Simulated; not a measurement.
Computed results, one entry a study.

InH (model cell, started as wurtzite): from the cell to its phonons. Symmetry: P6_3mc, No. 186, hexagonal system. Conventional cell: a = 3.260 Å, b = 3.260 Å, c = 6.827 Å, α = 90.00°, β = 90.00°, γ = 120.00°. Nearest to In lie 1 H at 2.02 Å. Nearest to H lie 1 In at 2.02 Å. Farther neighbours are not listed. The calculation used DFT PBEsol, scalar-relativistic, plane waves, PAW, with cutoff 420 eV, 15×15×8 k-mesh, 3×3×2 q-mesh, Methfessel-Paxton occupations, smearing width 0.2 eV in one of its runs. The space group (within 0.01 Å) is P6_3mc and the volume per atom is 15.7 Å³. The electronic character is no gap on this mesh, the highest optical mode at the zone centre (no LO-TO term) is 792 cm⁻¹ and the lowest optical zone-centre mode is -256 cm⁻¹. The lowest mode on the q mesh (acoustic modes at Γ apart) is -541 cm⁻¹ and the highest frequency on the path or at a solved wavevector is 792 cm⁻¹. For “imaginary modes on the 3×3×2 q mesh” the answer is yes. It took 2 runs, 13 min in all on 4 threads of Arm Neoverse V2, shared host (the runs of this entry). Modes are clearly imaginary (beyond 10i cm⁻¹) at 6 of the 6 irreducible wavevectors, most at q = (0.333, 0.333, 0) (540.6i cm⁻¹), so this structure is not a minimum of the energy. The optical modes at Γ span -256 to 792 cm⁻¹ (negative means imaginary). The structure was built from a prototype and need not be the compound's stable phase. The program's warnings: phonon interpolation lacks quadrupole term and vibrations at or below zero. With no gap, or one that is small against the smearing, the frequencies hang on the k mesh and the smearing, most of all near Kohn anomalies. The starting cell was built on a prototype and not taken from a measurement, so the phase need not exist. These are harmonic frequencies at zero temperature: anharmonic shifts, linewidths and thermal expansion are left out.

[Hosts, paths, dates, database ids (printed as entryN), source tags and the programs' standing remarks are cut or masked in the printed files.]
